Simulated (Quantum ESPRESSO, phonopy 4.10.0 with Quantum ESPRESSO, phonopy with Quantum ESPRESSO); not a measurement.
**WSe2, 3 layers: zone-centre modes from displaced atoms**

Is this structure of WSe2, 3 layers stable at the zone centre?

Calculated with Quantum ESPRESSO 7.5; DFT PBEsol+D3(BJ), plane waves, GBRV ultrasoft pseudopotentials (first level).

This is a report of a sequence of runs, with most program output left out.

## Step 1: The starting structure

The cell holds 9 atoms: 3 W and 6 Se. Its edges and angles: a = 3.280 Å, b = 3.280 Å, c = 31.320 Å, α = 90.0°, β = 90.0°, γ = 120.0°. Vacuum lies along c.

Coordinates:

```
CELL_PARAMETERS angstrom
1.64000 -2.84056 0.00000
1.64000 2.84056 0.00000
0.00000 0.00000 31.32000
ATOMIC_POSITIONS crystal
W 0.33333 0.66667 0.29310
W 0.66667 0.33333 0.50000
W 0.33333 0.66667 0.70690
Se 0.66667 0.33333 0.34674
Se 0.66667 0.33333 0.23946
Se 0.33333 0.66667 0.55364
Se 0.33333 0.66667 0.44636
Se 0.66667 0.33333 0.76054
Se 0.66667 0.33333 0.65326
```

## Step 2: Relaxing the cell, Quantum ESPRESSO PBEsol+D3(BJ)

A level has its own equilibrium cell, which is sought here; levels that aren't relaxed below take the first one's cell. Plane waves with GBRV ultrasoft potentials: the basis doesn't move with the atoms and converges with the cutoff.

Contents of relax.py:

```python
import os
import numpy as np
from ase.io import read, write
from ase.calculators.espresso import Espresso, EspressoProfile
from ase.constraints import FixSymmetry
from ase.optimize import BFGS
from ase.filters import FrechetCellFilter

def calculator(label):
    return Espresso(profile=EspressoProfile(command='mpirun -n 4 pw.x -nk 4', pseudo_dir=os.path.abspath('pseudo')), directory=label,
                    pseudopotentials={'W': 'W.upf', 'Se': 'Se.upf'}, kpts=(9, 9, 1),
                    input_data=dict(ecutwfc=54.0, ecutrho=324.0, occupations='smearing', smearing='gaussian', degauss=0.002, conv_thr=1e-10,
                                    mixing_beta=0.7, electron_maxstep=200, tprnfor=True, tstress=True, disk_io='none', vdw_corr='dft-d3', dftd3_version=4))

atoms = read('POSCAR')
atoms.set_constraint(FixSymmetry(atoms, symprec=1e-3))
atoms.calc = calculator('relax')
opt = BFGS(FrechetCellFilter(atoms, mask=[1, 1, 0, 0, 0, 1]), trajectory='relax.traj')
if not opt.run(fmax=0.002, steps=80):
    raise RuntimeError('relaxation not converged')
print('cell', atoms.cell.cellpar().round(4), 'volume per atom', round(atoms.get_volume() / len(atoms), 4))
```

Contents of POSCAR:

```
W  Se
 1.0000000000000000
     1.6399999999999999   -2.8405633244129582    0.0000000000000000
     1.6399999999999999    2.8405633244129582    0.0000000000000000
     0.0000000000000000    0.0000000000000000   31.3200000000000003
 W   Se 
   3   6
Direct
  0.3333333333333333  0.6666666666666666  0.2931034482758620
  0.6666666666666666  0.3333333333333333  0.5000000000000000
  0.3333333333333333  0.6666666666666666  0.7068965517241380
  0.6666666666666666  0.3333333333333333  0.3467432950191571
  0.6666666666666666  0.3333333333333333  0.2394636015325671
  0.3333333333333333  0.6666666666666666  0.5536398467432950
  0.3333333333333333  0.6666666666666666  0.4463601532567050
  0.6666666666666666  0.3333333333333333  0.7605363984674330
  0.6666666666666666  0.3333333333333333  0.6532567049808430
```

On the command line:

```bash
python relax.py
```

Elapsed: 29 min, on 4 MPI ranks of Arm Neoverse V2, shared host.

Relaxation path:

```csv
step,energy less that of the first step (eV),largest force (eV/Å),volume (Å³)
1,0.0000,0.2481,291.81
2,-0.0087,0.1772,291.36
3,-0.0327,0.2320,288.70
4,-0.0370,0.2465,288.11
5,-0.0599,0.1798,283.64
6,-0.0616,0.0892,283.32
7,-0.0620,0.0556,283.39
8,-0.0623,0.0586,283.44
9,-0.0635,0.1209,283.58
10,-0.0659,0.1996,283.77
11,-0.0712,0.2979,284.09
12,-0.0795,0.3471,284.48
13,-0.0873,0.2876,284.73
14,-0.0920,0.1007,284.71
15,-0.0926,0.0493,284.52
16,-0.0927,0.0324,284.47
17,-0.0928,0.0069,284.48
18,-0.0928,0.0020,284.50
19,-0.0928,0.0002,284.51
```

```csv
cell as run,before,after,change
a (Å),3.280,3.239,-1.3 %
b (Å),3.280,3.239,-1.3 %
```

The atoms that moved most (Å, along periodic axes as changes of fractional coordinates times the final cell, across vacuum about the mean position):

```csv
atom,dx,dy,dz,length
Se9,0.000,0.000,-0.236,0.236
Se4,0.000,0.000,0.236,0.236
W1,0.000,0.000,0.234,0.234
W3,0.000,0.000,-0.234,0.234
Se5,0.000,0.000,0.232,0.232
Se8,0.000,0.000,-0.232,0.232
```

Final coordinates:

```cif
data_structure
_symmetry_space_group_name_H-M 'P 1'
_symmetry_Int_Tables_number 1
_cell_length_a 3.2387
_cell_length_b 3.2387
_cell_length_c 31.3200
_cell_angle_alpha 90.000
_cell_angle_beta 90.000
_cell_angle_gamma 120.000
_cell_volume 284.51
loop_
_atom_site_label
_atom_site_type_symbol
_atom_site_fract_x
_atom_site_fract_y
_atom_site_fract_z
_atom_site_occupancy
W1 W 0.33333 0.66667 0.30057 1
W2 W 0.66667 0.33333 0.50000 1
W3 W 0.33333 0.66667 0.69943 1
Se4 Se 0.66667 0.33333 0.35429 1
Se5 Se 0.66667 0.33333 0.24688 1
Se6 Se 0.33333 0.66667 0.55368 1
Se7 Se 0.33333 0.66667 0.44632 1
Se8 Se 0.66667 0.33333 0.75312 1
Se9 Se 0.66667 0.33333 0.64571 1
```

Numbers from this step:

```yaml
area_per_atom: 1.009 Å²
```

The cutoff is raised for this step, since the stress converges more slowly than the forces and a low one would shrink the cell.

## Step 3: Displaced cells, Quantum ESPRESSO PBEsol+D3(BJ) (own cell)

At the zone centre all cells move alike, so single atoms of the unit cell are moved, by 0.02 Å along the few directions that symmetry leaves unlike.

Contents of forces.py:

```python
import os
import numpy as np
from ase.io import read, write
from ase.calculators.espresso import Espresso, EspressoProfile
from glob import glob

def calculator(label):
    return Espresso(profile=EspressoProfile(command='mpirun -n 4 pw.x -nk 4', pseudo_dir=os.path.abspath('pseudo')), directory=label,
                    pseudopotentials={'W': 'W.upf', 'Se': 'Se.upf'}, kpts=(9, 9, 1),
                    input_data=dict(ecutwfc=40.0, ecutrho=240.0, occupations='smearing', smearing='gaussian', degauss=0.002, conv_thr=1e-10,
                                    mixing_beta=0.7, electron_maxstep=200, tprnfor=True, tstress=False, disk_io='none', vdw_corr='dft-d3', dftd3_version=4))

forces = []
for name in sorted(glob('POSCAR-*')):
    atoms = read(name, format='vasp')
    atoms.calc = calculator(name.replace('POSCAR', 'disp'))
    forces.append(atoms.get_forces())
    print(name, 'energy', round(atoms.get_potential_energy(), 6), 'eV  largest force', round(float(abs(forces[-1]).max()), 5), 'eV/A', flush=True)
np.save('forces.npy', np.array(forces))
```

Contents of POSCAR:

```
W  Se
 1.0000000000000000
     1.6193615306512521   -2.8048164469104742    0.0000000000000000
     1.6193615306512521    2.8048164469104742    0.0000000000000000
     0.0000000000000000    0.0000000000000000   31.3200000000000003
 W   Se 
   3   6
Direct
  0.3333333333333332  0.6666666666666666  0.3005699000000000
  0.6666666666666666  0.3333333333333333  0.5000000000000000
  0.3333333333333332  0.6666666666666666  0.6994301000000001
  0.6666666666666666  0.3333333333333333  0.3542921000000001
  0.6666666666666666  0.3333333333333333  0.2468788000000000
  0.3333333333333332  0.6666666666666666  0.5536811000000000
  0.3333333333333332  0.6666666666666666  0.4463189000000000
  0.6666666666666666  0.3333333333333333  0.7531212000000000
  0.6666666666666666  0.3333333333333333  0.6457079000000000
```

Contents of displace.py:

```python
import phonopy
from phonopy.interface.calculator import read_crystal_structure, write_supercells_with_displacements

cell, info = read_crystal_structure('POSCAR', interface_mode='vasp')
ph = phonopy.Phonopy(cell, supercell_matrix=[1, 1, 1], primitive_matrix='P')
ph.generate_displacements(distance=0.02, is_diagonal=False)
write_supercells_with_displacements('vasp', ph.supercell, ph.supercells_with_displacements)
ph.save('phonopy_disp.yaml')
print(len(ph.supercells_with_displacements), 'displaced supercells of', len(ph.supercell), 'atoms')
```

On the command line:

```bash
python displace.py
python forces.py
```

The job ended after 24 min (4 MPI ranks).

The largest force components lie between 0.16 and 0.61 eV/Å. The forces are taken at 40 Ry, well under the cutoff of the relaxation, so they carry a larger basis error.

## Step 4: From forces to phonons, Quantum ESPRESSO PBEsol+D3(BJ) (own cell)

Forces over shifts give the constants, symmetry fills in the rest, and the drift of the forces is removed so that the acoustic modes vanish at Γ.

Contents of phonons.py:

```python
import numpy as np
import phonopy

ph = phonopy.load('phonopy_disp.yaml', produce_fc=False, is_nac=False)
f = np.load('forces.npy')
ph.forces = f - f.mean(axis=1, keepdims=True)
ph.produce_force_constants()
ph.symmetrize_force_constants()
ph.run_qpoints([[0, 0, 0]])
print('THz', np.round(ph.qpoints.frequencies[0], 3))
ph.set_irreps([0, 0, 0], degeneracy_tolerance=0.05)
ph.show_irreps()
```

On the command line:

```bash
python phonons.py
```

Numbers from this step:

| Property | Result |
| --- | --- |
| highest optical zone-centre mode (no LO-TO term) | 313.0 cm⁻¹ |
| lowest optical zone-centre mode | 15.68 cm⁻¹ |

No LO-TO term; unit eigenvectors of the mass-weighted matrix. The modes at Γ (shares of kinetic energy by element, %):

```csv
mode,frequency (cm⁻¹),W %,Se %
1,0.0,54,46
2,0.0,54,46
3,0.0,54,46
4,15.7,54,46
5,15.7,54,46
6,26.1,54,46
7,27.8,54,46
8,27.8,54,46
9,45.4,55,45
10,175.1,0,100
11,175.1,0,100
12,175.9,0,100
13,175.9,0,100
14,177.4,0,100
15,177.4,0,100
16,248.8,46,54
17,248.8,46,54
18,249.3,46,54
19,249.3,46,54
20,249.3,46,54
21,249.3,46,54
22,250.3,0,100
23,252.1,0,100
24,255.5,0,100
25,311.3,46,54
26,312.5,46,54
27,313.0,45,55
```

Displacements in mode 5 (15.7 cm⁻¹), the largest set to 1:
```
W1   0.99 -0.38  0.00
W2   0.00  0.00  0.00
W3  -0.99  0.38  0.00
Se4  0.97 -0.38  0.00
Se5  1.00 -0.39  0.00
Se6 -0.03  0.01  0.00
Se7  0.03 -0.01  0.00
Se8 -1.00  0.39  0.00
Se9 -0.97  0.38  0.00
```

Displacements in mode 14 (177.4 cm⁻¹), the largest set to 1:
```
W1   0.01  0.00  0.00
W2   0.00  0.00  0.00
W3  -0.01  0.00  0.00
Se4  0.55  0.00  0.00
Se5 -0.53  0.00  0.00
Se6  1.00 -0.01  0.00
Se7 -1.00  0.01  0.00
Se8  0.53  0.00  0.00
Se9 -0.55  0.00  0.00
```

The lowest optical mode at Γ lies at 16 cm⁻¹. The 6 lowest optical modes, in which whole layers slide or breathe, lie at 16, 26, 28 and 45 cm⁻¹.

## Step 5: Relaxing the cell, Quantum ESPRESSO PBEsol+D2

The potential files stay those of the level before.

This step: DFT PBEsol+D2, plane waves, GBRV ultrasoft pseudopotentials (Quantum ESPRESSO 7.5).

Changes to relax.py since step 2:

```diff
@@ -12,3 +12,3 @@
                     input_data=dict(ecutwfc=54.0, ecutrho=324.0, occupations='smearing', smearing='gaussian', degauss=0.002, conv_thr=1e-10,
-                                    mixing_beta=0.7, electron_maxstep=200, tprnfor=True, tstress=True, disk_io='none', vdw_corr='dft-d3', dftd3_version=4))
+                                    mixing_beta=0.7, electron_maxstep=200, tprnfor=True, tstress=True, disk_io='none', vdw_corr='grimme-d2'))
```

POSCAR is that of step 3.

On the command line:

```bash
python relax.py
```

Run time: 32 min. Hardware: 4 MPI ranks; 2.2 h of CPU time.

Step by step:

```csv
step,energy less that of the first step (eV),largest force (eV/Å),volume (Å³)
1,0.0000,0.1053,284.51
2,-0.0023,0.0839,284.73
3,-0.0180,0.2279,287.45
4,-0.0221,0.1785,288.58
5,-0.0266,0.1255,290.19
6,-0.0275,0.0721,290.50
7,-0.0279,0.0403,290.60
8,-0.0279,0.0175,290.59
9,-0.0279,0.0061,290.59
10,-0.0279,0.0073,290.60
11,-0.0279,0.0108,290.61
12,-0.0280,0.0186,290.62
13,-0.0280,0.0279,290.64
14,-0.0281,0.0339,290.66
15,-0.0281,0.0285,290.68
16,-0.0282,0.0132,290.69
17,-0.0282,0.0091,290.69
18,-0.0282,0.0059,290.69
19,-0.0282,0.0024,290.70
20,-0.0282,0.0004,290.70
```

```csv
cell as run,before,after,change
a (Å),3.239,3.274,+1.1 %
b (Å),3.239,3.274,+1.1 %
```

The atoms that moved most (Å, along periodic axes as changes of fractional coordinates times the final cell, across vacuum about the mean position):

```csv
atom,dx,dy,dz,length
Se8,0.000,0.000,-0.034,0.034
Se5,0.000,0.000,0.034,0.034
W3,0.000,0.000,-0.019,0.019
W1,0.000,0.000,0.019,0.019
Se6,0.000,0.000,-0.018,0.018
Se7,0.000,0.000,0.018,0.018
```

The relaxed structure:

```cif
data_structure
_symmetry_space_group_name_H-M 'P 1'
_symmetry_Int_Tables_number 1
_cell_length_a 3.2737
_cell_length_b 3.2737
_cell_length_c 31.3200
_cell_angle_alpha 90.000
_cell_angle_beta 90.000
_cell_angle_gamma 120.000
_cell_volume 290.70
loop_
_atom_site_label
_atom_site_type_symbol
_atom_site_fract_x
_atom_site_fract_y
_atom_site_fract_z
_atom_site_occupancy
W1 W 0.33333 0.66667 0.30118 1
W2 W 0.66667 0.33333 0.50000 1
W3 W 0.33333 0.66667 0.69882 1
Se4 Se 0.66667 0.33333 0.35430 1
Se5 Se 0.66667 0.33333 0.24795 1
Se6 Se 0.33333 0.66667 0.55310 1
Se7 Se 0.33333 0.66667 0.44690 1
Se8 Se 0.66667 0.33333 0.75205 1
Se9 Se 0.66667 0.33333 0.64570 1
```

Worked out from the results:

* area per atom: 1.031 Å²

The cutoff is raised for this step, since the stress converges more slowly than the forces and a low one would shrink the cell.

## Step 6: Displaced cells, Quantum ESPRESSO PBEsol+D2 (own cell)

Changes to forces.py since step 3:

```diff
@@ -10,3 +10,3 @@
                     input_data=dict(ecutwfc=40.0, ecutrho=240.0, occupations='smearing', smearing='gaussian', degauss=0.002, conv_thr=1e-10,
-                                    mixing_beta=0.7, electron_maxstep=200, tprnfor=True, tstress=False, disk_io='none', vdw_corr='dft-d3', dftd3_version=4))
+                                    mixing_beta=0.7, electron_maxstep=200, tprnfor=True, tstress=False, disk_io='none', vdw_corr='grimme-d2'))
```

Contents of POSCAR:

```
W  Se
 1.0000000000000000
     1.6368715778682708   -2.8351447383332804    0.0000000000000000
     1.6368715778682708    2.8351447383332804    0.0000000000000000
     0.0000000000000000    0.0000000000000000   31.3200000000000003
 W   Se 
   3   6
Direct
  0.3333333333333333  0.6666666666666666  0.3011773000000000
  0.6666666666666665  0.3333333333333333  0.5000000000000000
  0.3333333333333333  0.6666666666666666  0.6988227000000000
  0.6666666666666665  0.3333333333333333  0.3542984000000000
  0.6666666666666665  0.3333333333333333  0.2479536000000000
  0.3333333333333333  0.6666666666666666  0.5530961000000000
  0.3333333333333333  0.6666666666666666  0.4469039000000000
  0.6666666666666665  0.3333333333333333  0.7520464000000000
  0.6666666666666665  0.3333333333333333  0.6457016000000000
```

displace.py is that of step 3.

On the command line:

```bash
python displace.py
python forces.py
```

It took 24 min on 4 MPI ranks; 1.6 h of CPU time.

The largest force components lie between 0.16 and 0.60 eV/Å. The forces are taken at 40 Ry, well under the cutoff of the relaxation, so they carry a larger basis error.

## Step 7: From forces to phonons, Quantum ESPRESSO PBEsol+D2 (own cell)

phonons.py is that of step 4.

On the command line:

```bash
python phonons.py
```

Worked out from the results:

```yaml
highest_optical_zone_centre_mode_no_lo_to_term: 311.9 cm⁻¹
lowest_optical_zone_centre_mode: 15.24 cm⁻¹
```

No LO-TO term; unit eigenvectors of the mass-weighted matrix. Modes at Γ, with each element's share of the kinetic energy:

```csv
mode,frequency (cm⁻¹),W %,Se %
1,0.0,54,46
2,0.0,54,46
3,0.0,54,46
4,15.2,54,46
5,15.2,54,46
6,24.6,54,46
7,26.2,54,46
8,26.2,54,46
9,43.0,55,45
10,173.3,0,100
11,173.3,0,100
12,174.0,0,100
13,174.0,0,100
14,175.5,0,100
15,175.5,0,100
16,246.8,46,54
17,246.8,46,54
18,247.0,46,54
19,247.0,46,54
20,247.1,46,54
21,247.1,46,54
22,249.0,0,100
23,251.1,0,100
24,255.4,0,100
25,309.0,46,54
26,310.5,46,54
27,311.9,45,55
```

Displacements in mode 5 (15.2 cm⁻¹), the largest set to 1:
```
W1   0.99 -0.57  0.00
W2   0.00  0.00  0.00
W3  -0.99  0.57  0.00
Se4  0.98 -0.56  0.00
Se5  1.00 -0.57  0.00
Se6 -0.02  0.01  0.00
Se7  0.02 -0.01  0.00
Se8 -1.00  0.57  0.00
Se9 -0.98  0.56  0.00
```

Displacements in mode 8 (26.2 cm⁻¹), the largest set to 1:
```
W1  -0.50  0.02  0.00
W2   1.00 -0.04  0.00
W3  -0.50  0.02  0.00
Se4 -0.48  0.02  0.00
Se5 -0.52  0.02  0.00
Se6  1.00 -0.04  0.00
Se7  1.00 -0.04  0.00
Se8 -0.52  0.02  0.00
Se9 -0.48  0.02  0.00
```

The highest optical mode goes from 313.0 cm⁻¹ in the first level to 311.9 cm⁻¹, in a cell 2.2 % larger. The 6 lowest optical modes, in which whole layers slide or breathe, lie at 15, 25, 26 and 43 cm⁻¹.

## Step 8: The two compared: Quantum ESPRESSO PBEsol+D3(BJ) GBRV ultrasoft 40 (own cell) and Quantum ESPRESSO PBEsol+D2 GBRV ultrasoft 40 (own cell)

Modes are matched by rank at each shared wavevector, so modes of unlike symmetry can be paired where their order differs.

Worked out from the results:

```yaml
root_mean_square_difference: 1.8 cm⁻¹
largest_difference: 2.44 cm⁻¹
```

The 12 of 24 modes that differ most. Frequencies side by side:

```csv
q (reciprocal lattice),mode,Quantum ESPRESSO PBEsol+D3(BJ) GBRV ultrasoft 40 (own cell) (cm⁻¹),Quantum ESPRESSO PBEsol+D2 GBRV ultrasoft 40 (own cell) (cm⁻¹)
0 0 0,9,45.42,42.98
0 0 0,12,175.9,174
0 0 0,13,175.9,174
0 0 0,14,177.4,175.5
0 0 0,16,248.8,246.8
0 0 0,17,248.8,246.8
0 0 0,18,249.3,247
0 0 0,19,249.3,247
0 0 0,20,249.3,247.1
0 0 0,21,249.3,247.1
0 0 0,25,311.3,309
0 0 0,26,312.5,310.5
```

The largest difference on the solved modes is 2.4 cm⁻¹, 0.78 % of the first level's highest frequency.

## Step 9: All levels side by side

Results and cost are set side by side.

Optical modes at the zone centre, no LO-TO term; the CPU times of displaced-cell rows hold their relaxation where they had one. Levels:

```csv
level,volume (Å³/atom),highest (cm⁻¹),median (cm⁻¹),lowest optical (cm⁻¹),imaginary modes,CPU time (s)
Quantum ESPRESSO PBEsol+D3(BJ) GBRV ultrasoft 40 (own cell),31.61,313,213.1,15.7,0,12781
Quantum ESPRESSO PBEsol+D2 GBRV ultrasoft 40 (own cell),32.3,311.9,211.2,15.2,0,13567
```

The highest mode spans 311.9 to 313.0 cm⁻¹ over the rows.

## Step 10: Results

* space group after relaxation: P-6m2
* highest and lowest optical mode, Quantum ESPRESSO PBEsol+D3(BJ) GBRV ultrasoft 40 (own cell): 313 and 16 cm⁻¹
* highest and lowest optical mode, Quantum ESPRESSO PBEsol+D2 GBRV ultrasoft 40 (own cell): 312 and 15 cm⁻¹
* highest optical zone-centre mode (no LO-TO term) (first level): 313.0 cm⁻¹

In words: With Quantum ESPRESSO PBEsol+D3(BJ) the optical modes of WSe2 at the zone centre run from 16 to 313 cm⁻¹, so it is stable at Γ. Each in its own relaxed cell, Quantum ESPRESSO PBEsol+D2 GBRV ultrasoft 40 misses Quantum ESPRESSO PBEsol+D3(BJ) GBRV ultrasoft 40 by 0.58 % of its highest frequency (root mean square). The rigid-layer modes lie at 16, 26, 28 and 45 cm⁻¹ with PBEsol+D3(BJ); 15, 25, 26 and 43 cm⁻¹ with PBEsol+D2. For D2 with PBEsol, pw.x's default scale, that of PBE, was used. Where modes are paired by rank, a crossing of modes can hide larger changes than these shares show. No row of the table has an imaginary mode at the zone centre; other wavevectors were not solved. These are harmonic frequencies at zero temperature: anharmonic shifts and linewidths and thermal expansion are left out. Spin-orbit coupling is left out, which can matter for the heavy elements here. The sheet is repeated along c with vacuum between and no cut of the Coulomb interaction. The slab follows the bulk's usual stacking. Volumes include the vacuum, so their changes are changes of area.

[Host names and launcher messages were left out of these logs when they were recorded.]

[Logs are printed without paths, hosts, clocks, repeated set-up lines and the standing remarks that a program may print on its own settings, such as how far it seeks lower states.]

[Hosts, paths, dates, database ids (printed as entryN), source tags and the programs' standing remarks are cut or masked in the printed files.]
